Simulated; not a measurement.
## Electron–phonon scattering in MnV in the B2 ordering

Question: is the lattice of MnV in the B2 ordering stable, and if so, what are its coupling constant and resistivity?

Calculated with an electronic-structure code; DFT PBEsol, scalar-relativistic, plane waves, PAW.

This is a report of a sequence of runs, with most program output left out.

The structure was built from a prototype and need not be the compound's stable phase.

### Step 1. The starting structure

Symmetry: Pm-3m, No. 221, cubic system. Conventional cell: a = 2.961 Å, b = 2.961 Å, c = 2.961 Å, α = 90.00°, β = 90.00°, γ = 90.00°. Nearest to Mn lie 8 V at 2.56 Å. Nearest to V lie 8 Mn at 2.56 Å. Farther neighbours are not listed.

### Step 2. Rough relaxation

Large forces or a large pressure at the start call for a first relaxation with loose thresholds.

The input, input.yaml:

```yaml
crystal:
  lattice:
    - [2.96142, 0.0, 0.0]
    - [0.0, 2.96142, 0.0]
    - [0.0, 0.0, 2.96142]
  atoms:
    - { symbol: Mn, position: [0.0, 0.0, 0.0] }
    - { symbol: V, position: [0.5, 0.5, 0.5] }
kpoints:
  mp_grid: { grid: [6, 6, 6] }
hamiltonian:
  xc: pbesol
scf:
  occupations: { method: gaussian, width: 0.1 }
output:
  forces: true
  stress: true
  eigenvalues: true
relax:
  adjacent_minimum: "off"
  f_tol: 0.05
  max_steps: 80
  cell: { stress_tol: 0.5 }
```

The run is started by

```bash
$ dft run input.yaml --threads 4 --pin off --max-ram 8192MiB --backend cpu --events-out ev --progress --plain --runs-dir out
```

Wall time 2.3 s (4 threads of Arm Neoverse V1, shared host); peak memory 0.3 GiB.

Relaxation path:

```csv
step,energy less that of the first step (eV),largest force component (eV/Å),pressure (GPa),volume (Å³)
1,0.0000,0.0000,-25.82,25.97
2,-0.2784,0.0000,2.73,22.64
3,-0.2801,0.0000,-0.60,22.92
4,-0.2803,0.0000,-0.01,22.87
5*,-0.2793,0.0000,-0.01,22.87
```

Relaxation steps marked * repeat the geometry before them on a plane-wave basis chosen anew for their cell, so energy and pressure can jump there.

Forces are held to the 48 operations that the run works with; a distortion that breaks them can't arise in this run.

```csv
"conventional cell, symmetrised",before,after,change
a (Å),2.961,2.839,-4.1 %
b (Å),2.961,2.839,-4.1 %
c (Å),2.961,2.839,-4.1 %
volume (Å³/atom),12.99,11.44,-11.9 %
```

Final coordinates:

```xyz
2
Lattice="2.8386 0.0000 0.0000 0.0000 2.8386 0.0000 0.0000 0.0000 2.8386" Properties=species:S:1:pos:R:3 pbc="T T T"
Mn    0.0000    0.0000    0.0000
V     1.4193    1.4193    1.4193
```

This step gave:

| Property | Result |
| --- | --- |
| pressure | -0.01172 GPa |
| volume per atom | 11.44 Å³ |
| metallic on mesh | yes |
| gap on the k-mesh | 0 eV |

The largest force is now zero by symmetry and the largest stress component 0.012 GPa.

### Step 3. Relaxing cell and atoms

Lattice constant and positions set the bands and the force constants, so the cell is relaxed first.

input.yaml, the sections that differ from step 2:

```yaml
crystal:
  lattice:
    - [2.8386343466, 0.0, 0.0]
    - [0.0, 2.8386343466, 0.0]
    - [0.0, 0.0, 2.8386343466]
  atoms:
    - { symbol: Mn, position: [0.0, 0.0, 0.0] }
    - { symbol: V, position: [0.5, 0.5, 0.5] }
kpoints:
  mp_grid: { grid: [10, 10, 10] }
relax:
  adjacent_minimum: "off"
  f_tol: 0.005
  max_steps: 80
  cell: { stress_tol: 0.05 }
# hamiltonian, scf, output: as in step 2
```

Run time: 2.9 s. Hardware: 4 threads; peak memory 0.33 GiB.

Little changed from the start: no atom moved by 0.005 Å and no cell edge by 0.1 %.

This step gave:

- pressure: -1.52e-5 GPa
- volume per atom: 11.41 Å³

The largest force is now zero by symmetry and the largest stress component 1.5e-5 GPa, small enough for phonons.

### Step 4. Phonons by linear response: q 2×2×2, k 6×6×6

Couplings are defined for a stable lattice alone, so phonons come first.

The input, input.yaml:

```yaml
crystal:
  lattice:
    - [2.8365319846, 0.0, 0.0]
    - [0.0, 2.8365319846, 0.0]
    - [0.0, 0.0, 2.8365319846]
  atoms:
    - { symbol: Mn, position: [0.0, 0.0, 0.0] }
    - { symbol: V, position: [0.5, 0.5, 0.5] }
kpoints:
  mp_grid: { grid: [6, 6, 6] }
hamiltonian:
  xc: pbesol
scf:
  occupations: { method: methfessel_paxton, width: 0.2 }
output:
  eigenvalues: true
phonons:
  method: dfpt
  qmesh: [2, 2, 2]
  temperatures: { t_max: 1000, t_step: 50 }
  qpath:
    path:
      - [[0.0, 0.0, 0.0], [0.0, 0.5, 0.0], [0.5, 0.5, 0.0], [0.0, 0.0, 0.0], [0.5, 0.5, 0.5], [0.0, 0.5, 0.0]]
      - [[0.5, 0.5, 0.5], [0.5, 0.5, 0.0]]
    npoints: 10
```

Run time: 8.4 s. Hardware: 4 threads; peak memory 0.47 GiB; 30 s of CPU time.

Numbers from this step:

* zero point energy: 0.09677 eV/cell
* share of imaginary modes in the plain interpolation between solved wavevectors: 0
* highest frequency, solved or plainly interpolated: 394.5 cm⁻¹
* Debye temperature (second moment): 495 K

Solved on the 2×2×2 mesh alone; all other wavevectors are interpolated. Phonon branches along the path, in cm⁻¹:

```csv
point,branch 1,branch 2,branch 3,branch 4,branch 5,branch 6
Γ,0,0,0,234,234,234
halfway,120,120,232,232,233,319
X,180,180,224,224,320,394
halfway,184,218,249,264,321,361
M,188,211,282,282,339,339
halfway,151,225,228,258,284,311
Γ,0,0,0,234,234,234
halfway,235,235,261,272,295,295
R,298,298,298,315,315,315
halfway,245,253,262,269,319,338
X,180,180,224,224,320,394
jump to R,298,298,298,315,315,315
halfway,249,268,289,289,329,329
M,188,211,282,282,339,339
```

Lowest modes at the softest wavevector of the mesh. Modes at q = (0.000, 0.000, 0.500), with each element's share of the kinetic energy:

```csv
mode,frequency (cm⁻¹),Mn %,V %
1,179.8,0,100
2,179.8,0,100
3,223.5,100,0
4,223.5,100,0
5,319.5,100,0
6,394.5,0,100
```

Displacements in mode 2 (179.8 cm⁻¹), the largest set to 1, in the home cell:
```
Mn1  0.00  0.00  0.00
V2   1.00 -0.10  0.00
```

Displacements in mode 6 (394.5 cm⁻¹), the largest set to 1, in the home cell:
```
Mn1 0.00 0.00 0.00
V2  0.00 0.00 1.00
```

Among the solved wavevectors the lowest mode, translations apart, is 180 cm⁻¹, so these are real on this k mesh.

### Step 5. Coupling and resistivity: q 2×2×2, k 6×6×6, scattering 8×8×8

The cheapest meshes give a first estimate and the cost of a run.

Changes to input.yaml since step 4:

```diff
@@ -25 +25,5 @@
     npoints: 10
+  electrical_resistivity:
+    mesh: [8, 8, 8]
+    temperatures: [20.0, 50.0, 77.0, 100.0, 150.0, 200.0, 300.0, 400.0, 600.0, 800.0]
+  electron_occupations: "off"
```

It took 19 s on 4 threads; peak memory 0.51 GiB.

Numbers from this step:

```
resistivity at 300 K                 : 7.349 μΩ cm
coupling constant λ                  : 0.2026
density of states at the Fermi level : 0.3663 states/eV a spin and cell
log mean phonon energy ħω_log        : 30.43 meV
transport coupling constant λ_tr     : 0.1875, 0.1875, 0.1875 (xx, yy, zz)
Drude plasma energy                  : 4.945, 4.945, 4.945 eV (xx, yy, zz)
resistivity times mean free path     : 11.49, 11.49, 11.49 × 10⁻¹⁶ Ω m² (xx, yy, zz)
second-moment phonon energy ħω₂      : 31.84 meV, from the broadened α²F curve
coupling λ by branch                 : 0.04, 0.0347, 0.025, 0.0343, 0.0374, 0.0311 (branches by rank of frequency)
```

The Eliashberg function α²F has structure finer than the step of the table below, so its rows give means over 2 meV, whole bins alone (the curve runs from 0.191 to 48.7 meV). Peaks (meV: height): α²F 30.0: 0.322, 39.5: 0.249; α²F tr 30.0: 0.314, 39.5: 0.253.

Eliashberg function α²F against phonon energy; means over each step:

```csv
phonon energy (meV),α²F,α²F tr
4,2.1e-5,5.6e-6
6,1.5e-4,1.2e-4
8,5.9e-4,3.9e-4
10,0.00146,0.00113
12,0.00219,0.00201
14,0.00303,0.00345
16,0.00413,0.00579
18,0.00670,0.00963
20,0.0114,0.0140
22,0.0385,0.0382
24,0.0832,0.0726
26,0.0850,0.0687
28,0.197,0.164
30,0.286,0.269
32,0.190,0.167
34,0.124,0.114
36,0.131,0.139
38,0.156,0.155
40,0.171,0.157
42,0.0646,0.0530
44,0.0204,0.0216
46,0.00689,0.00946
```

Resistivity, by row:

```csv
T (K),ρ_xx (μΩ cm),ρ_yy,ρ_zz,"ρ by Ziman's lowest order, mean","ρ by relaxation times, mean",within 2 % of the coarser mesh
20,1.99e-4,1.99e-4,1.99e-4,9.99e-4,2.66e-4,no
50,0.05243,0.05243,0.05243,0.09531,0.05975,no
77,0.3558,0.3558,0.3558,0.5413,0.3748,no
100,0.8681,0.8681,0.8681,1.181,0.9005,no
150,2.424,2.424,2.424,2.902,2.501,no
200,4.115,4.115,4.115,4.696,4.244,no
300,7.349,7.349,7.349,8.176,7.576,no
400,10.44,10.44,10.44,11.58,10.76,no
600,16.65,16.65,16.65,18.52,17.13,no
800,23.08,23.08,23.08,25.78,23.7,no
```

By its own test the run is not converged in the mesh. λ = 0.203 and 7.35 μΩ cm at 300 K. The run's own test puts 164 % between its two finest meshes on the component of the resistivity at 300 K that moves most, so it is not converged. By the run's own test λ moves by 18 % between its two finest scattering meshes.

### Step 6. Resistivity: q 2×2×2, k 8×8×8, scattering 12×12×12

The next rung changes the k mesh of the density and its response; the scattering mesh, which samples the Fermi surface.

Changes to input.yaml since step 5:

```diff
@@ -9,3 +9,3 @@
 kpoints:
-  mp_grid: { grid: [6, 6, 6] }
+  mp_grid: { grid: [8, 8, 8] }
 hamiltonian:
@@ -26,4 +26,3 @@
   electrical_resistivity:
-    mesh: [8, 8, 8]
+    mesh: [12, 12, 12]
     temperatures: [20.0, 50.0, 77.0, 100.0, 150.0, 200.0, 300.0, 400.0, 600.0, 800.0]
-  electron_occupations: "off"
```

It took 36 s on 4 threads; peak memory 0.66 GiB.

This step gave:

* zero point energy: 0.09556 eV/cell
* highest frequency, solved or plainly interpolated: 386.7 cm⁻¹
* Debye temperature (second moment): 489 K
* resistivity at 300 K: 6.196 μΩ cm
* coupling constant λ: 0.1633
* density of states at the Fermi level: 0.3008 states/eV a spin and cell
* log mean phonon energy ħω_log: 29.75 meV
* transport coupling constant λ_tr: 0.1473, 0.1473, 0.1473 (xx, yy, zz)
* Drude plasma energy: 4.782, 4.782, 4.782 eV (xx, yy, zz)
* resistivity times mean free path: 12.91, 12.91, 12.91 × 10⁻¹⁶ Ω m² (xx, yy, zz)
* second-moment phonon energy ħω₂: 31.55 meV, from the broadened α²F curve
* coupling λ by branch: 0.0337, 0.0244, 0.0178, 0.0309, 0.0313, 0.0252 (branches by rank of frequency)

By its own test the run is not converged in the mesh. λ = 0.163 and 6.20 μΩ cm at 300 K, against 0.203 and 7.35 in the run with q 2×2×2, k 6×6×6, scattering 8×8×8 (-19.4 % and -15.7 %). N(E_F) moves by -17.9 % and the coupling-weighted phonon energy by -0.9 %; λ goes as N/ω², which would give -16.4 % if the matrix elements stayed. The run's own test puts 83 % between its two finest meshes on the component of the resistivity at 300 K that moves most, more than that change. By the run's own test λ moves by 9 % between its two finest scattering meshes.

### Step 7. Electron–phonon run: volume × 1.06, Fermi–Dirac smearing of 0.05 eV

A change of volume stiffens or softens the phonons and widens or narrows the bands.

The input, input.yaml:

```yaml
crystal:
  lattice:
    - [2.8921643827, 0.0, 0.0]
    - [0.0, 2.8921643827, 0.0]
    - [0.0, 0.0, 2.8921643827]
  atoms:
    - { symbol: Mn, position: [0.0, 0.0, 0.0] }
    - { symbol: V, position: [0.5, 0.5, 0.5] }
kpoints:
  mp_grid: { grid: [6, 6, 6] }
hamiltonian:
  xc: pbesol
scf:
  occupations: { method: fermi_dirac, width: 0.05 }
output:
  eigenvalues: true
phonons:
  method: dfpt
  qmesh: [2, 2, 2]
  temperatures: { t_max: 1000, t_step: 50 }
  qpath:
    path:
      - [[0.0, 0.0, 0.0], [0.0, 0.5, 0.0], [0.5, 0.5, 0.0], [0.0, 0.0, 0.0], [0.5, 0.5, 0.5], [0.0, 0.5, 0.0]]
      - [[0.5, 0.5, 0.5], [0.5, 0.5, 0.0]]
    npoints: 10
  electrical_resistivity:
    mesh: [8, 8, 8]
    temperatures: [20.0, 50.0, 77.0, 100.0, 150.0, 200.0, 300.0, 400.0, 600.0, 800.0]
  electron_occupations: "off"
```

Run time: 20 s. Hardware: 4 threads; peak memory 0.51 GiB.

Numbers from this step:

```yaml
volume_per_atom: 12.10 Å³
zero_point_energy: 0.08866 eV/cell
highest_frequency_solved_or_plainly_interpolated: 363.5 cm⁻¹
debye_temperature_second_moment: 453 K
resistivity_at_300_k: 9.146 μΩ cm
coupling_constant_lambda: 0.2081
density_of_states_at_the_fermi_level: 0.3768 states/eV a spin and cell
log_mean_phonon_energy_omega_log: 27.99 meV
transport_coupling_constant_lambda_tr: 0.1938, 0.1938, 0.1938 (xx, yy, zz)
drude_plasma_energy: 4.538, 4.538, 4.538 eV (xx, yy, zz)
resistivity_times_mean_free_path: 12.71, 12.71, 12.71 × 10⁻¹⁶ Ω m² (xx, yy, zz)
second_moment_phonon_energy_omega: 29.22 meV, from the broadened α²F curve
coupling_lambda_by_branch: 0.0395, 0.0382, 0.0224, 0.0361, 0.0393, 0.0326 (branches by rank of frequency)
```

Table of Eliashberg function α²F by phonon energy; read off at these points:

```csv
phonon energy (meV),α²F,α²F tr
4.0,0,0
6.0,2.0e-4,1.5e-4
8.0,9.4e-4,6.4e-4
10.0,0.00169,0.00149
12.0,0.00256,0.00268
14.0,0.00343,0.00453
16.0,0.00587,0.00855
18.0,0.00897,0.0117
20.0,0.0290,0.0301
22.0,0.0817,0.0691
24.0,0.101,0.0773
26.0,0.205,0.188
27.6,0.290,0.278
28.0,0.283,0.265
28.3,0.295,0.273
30.0,0.132,0.122
32.0,0.114,0.110
34.0,0.185,0.206
35.7,0.296,0.286
36.0,0.241,0.229
38.0,0.0543,0.0505
40.0,0.0220,0.0234
42.0,0.00726,0.00986
44.0,0.00131,0.00252
```

Resistivity, by row:

```csv
T (K),ρ_xx (μΩ cm),ρ_yy,ρ_zz,"ρ by Ziman's lowest order, mean","ρ by relaxation times, mean",within 2 % of the coarser mesh
20,3.80e-4,3.80e-4,3.80e-4,0.0017,5.11e-4,no
50,0.08771,0.08771,0.08771,0.1543,0.09746,no
77,0.5392,0.5392,0.5392,0.7895,0.563,no
100,1.24,1.24,1.24,1.632,1.281,no
150,3.215,3.215,3.215,3.775,3.312,no
200,5.269,5.269,5.269,5.948,5.425,no
300,9.146,9.146,9.146,10.13,9.411,no
400,12.86,12.86,12.86,14.25,13.23,no
600,20.4,20.4,20.4,22.75,20.93,no
800,28.33,28.33,28.33,31.8,28.99,no
```

By its own test the run is not converged in the mesh. λ = 0.208 and 9.15 μΩ cm at 300 K, against 0.203 and 7.35 in the run with q 2×2×2, k 6×6×6, scattering 8×8×8 (+2.7 % and +24.5 %). The run's own test puts 145 % between its two finest meshes on the component of the resistivity at 300 K that moves most, more than that change; on the next coarser mesh the mean ρ changes by +15.5 % between the two runs, against +24.5 % on the finest. By the run's own test λ moves by 22 % between its two finest scattering meshes.

### Step 8. Coupling and resistivity: mass of V set to 101.883 u

In the harmonic theory a mass change moves the frequencies and leaves λ of an element unchanged.

Changes to input.yaml since step 7:

```diff
@@ -2,5 +2,5 @@
   lattice:
-    - [2.8921643827, 0.0, 0.0]
-    - [0.0, 2.8921643827, 0.0]
-    - [0.0, 0.0, 2.8921643827]
+    - [2.8365319846, 0.0, 0.0]
+    - [0.0, 2.8365319846, 0.0]
+    - [0.0, 0.0, 2.8365319846]
   atoms:
@@ -13,3 +13,3 @@
 scf:
-  occupations: { method: fermi_dirac, width: 0.05 }
+  occupations: { method: methfessel_paxton, width: 0.2 }
 output:
@@ -29 +29,2 @@
   electron_occupations: "off"
+  masses: [{ species: V, mass: 101.883 }]
```

The job ended after 19 s (4 threads; peak memory 0.51 GiB; 65 s of CPU time).

This step gave:

```yaml
volume_per_atom: 11.41 Å³
zero_point_energy: 0.08264 eV/cell
highest_frequency_solved_or_plainly_interpolated: 319.5 cm⁻¹
debye_temperature_second_moment: 428 K
resistivity_at_300_k: 7.593 μΩ cm
coupling_constant_lambda: 0.2026
density_of_states_at_the_fermi_level: 0.3663 states/eV a spin and cell
log_mean_phonon_energy_omega_log: 25.53 meV
transport_coupling_constant_lambda_tr: 0.1875, 0.1875, 0.1875 (xx, yy, zz)
drude_plasma_energy: 4.945, 4.945, 4.945 eV (xx, yy, zz)
resistivity_times_mean_free_path: 11.49, 11.49, 11.49 × 10⁻¹⁶ Ω m² (xx, yy, zz)
second_moment_phonon_energy_omega: 27.72 meV, from the broadened α²F curve
coupling_lambda_by_branch: 0.0408, 0.02, 0.0366, 0.0387, 0.03, 0.0364 (branches by rank of frequency)
```

Some points of the scattering mesh along the symmetry lines, up to three branches each (those of largest λ), at most 39 rows; the frequencies are those of the scattering step, which can differ from the solved and plainly interpolated ones; single rows converge slowly. Mode couplings:

```csv
q1,q2,q3,branch,ħω (meV),λ_q,half width (meV)
0,0.375,0,1,14.77,0.0226,0.00566
0,0.375,0,3,27.21,0.0591,0.0503
0,0.375,0,4,27.21,0.0591,0.0503
0.25,0.5,0,1,16.11,0.0342,0.0102
0.25,0.5,0,3,26.96,0.1,0.084
0.25,0.5,0,6,39.17,0.0308,0.0544
0.5,0.5,0,1,16.45,0.0856,0.0266
0.5,0.5,0,2,26.2,0.11,0.087
0.5,0.5,0,5,38.9,0.0178,0.0309
0.125,0.125,0,3,15.03,0.0698,0.0181
0.125,0.125,0,4,25.55,0.0768,0.0577
0.125,0.125,0,5,27.36,0.219,0.189
0.25,0.25,0.25,3,23.41,0.0156,0.00981
0.25,0.25,0.25,5,33.65,0.0164,0.0214
0.25,0.25,0.25,6,33.65,0.0164,0.0214
0.375,0.5,0.375,4,37.36,0.0474,0.0761
0.375,0.5,0.375,5,37.54,0.0475,0.077
0.375,0.5,0.375,6,38.99,0.0361,0.0631
0.125,0.5,0.125,1,17.83,0.0292,0.0107
0.125,0.5,0.125,2,18.03,0.0413,0.0155
0.125,0.5,0.125,6,39.37,0.0194,0.0347
0.5,0.5,0.375,2,26.25,0.0525,0.0417
0.5,0.5,0.375,3,26.25,0.0525,0.0417
0.5,0.5,0.375,4,37.44,0.0986,0.159
0.5,0.5,0,1,16.45,0.0856,0.0266
0.5,0.5,0,2,26.2,0.11,0.087
0.5,0.5,0,5,38.9,0.0178,0.0309
```

By its own test the run is not converged in the mesh. λ = 0.203 and 7.59 μΩ cm at 300 K, against 0.203 and 7.35 in the run with q 2×2×2, k 6×6×6, scattering 8×8×8 (+0.0 % and +3.3 %). The run's own test puts 142 % between its two finest meshes on the component of the resistivity at 300 K that moves most. By the run's own test λ moves by 18 % between its two finest scattering meshes.

(Part 1 of 2 ends here.)

[Logs are printed without paths, hosts, clocks, repeated set-up lines and the standing remarks that a program may print on its own settings, such as how far it seeks lower states.]

[Hosts, paths, dates, database ids (printed as entryN), source tags and the programs' standing remarks are cut or masked in the printed files.]
